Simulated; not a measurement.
Records of electronic-structure calculations.

CaAl2Pb2: relaxing a made-up structure. The structure is trigonal, space group P-3m1 (No. 164). The conventional cell has a = 4.601 Å, b = 4.601 Å, c = 7.671 Å, α = 90.00°, β = 90.00°, γ = 120.00°. Nearest to Pb lie 4 Al at 2.85 to 2.89 Å and 3 Ca at 3.25 Å. Ca has 6 Pb at 3.25 Å nearest. Nearest to Al lie 4 Pb at 2.85 to 2.89 Å. Farther neighbours are not listed. The calculation used DFT, PBE, plane-wave PAW, files of the set soft_1, scalar-relativistic, no spin, cell and ions relaxed at zero pressure; PAW set soft_1, with cutoff 420 eV, 7×7×4 k-mesh, Fermi-Dirac occupations, smearing width 0.05 eV, PAW set soft 1. The space group, relaxed is P-3m1, the conventional cell is a = 4.601, b = 4.601, c = 7.671 Å; α = 90.0°, β = 90.0°, γ = 120.0° and the volume per atom is 28.12 Å³ (guess 27.81). It took 1 run, 9.3 s in all on 4 threads of Intel Xeon Platinum 8488C (Sapphire Rapids), shared host (the runs of this entry). CaAl2Pb2 relaxes to P-3m1 with a = 4.601, b = 4.601 and c = 7.671 Å. The guessed volume was near the relaxed one. Spin-orbit coupling is left out, which can matter for elements this heavy.

[Hosts, paths, dates, database ids (printed as entryN), source tags and the programs' standing remarks are cut or masked in the printed files.]
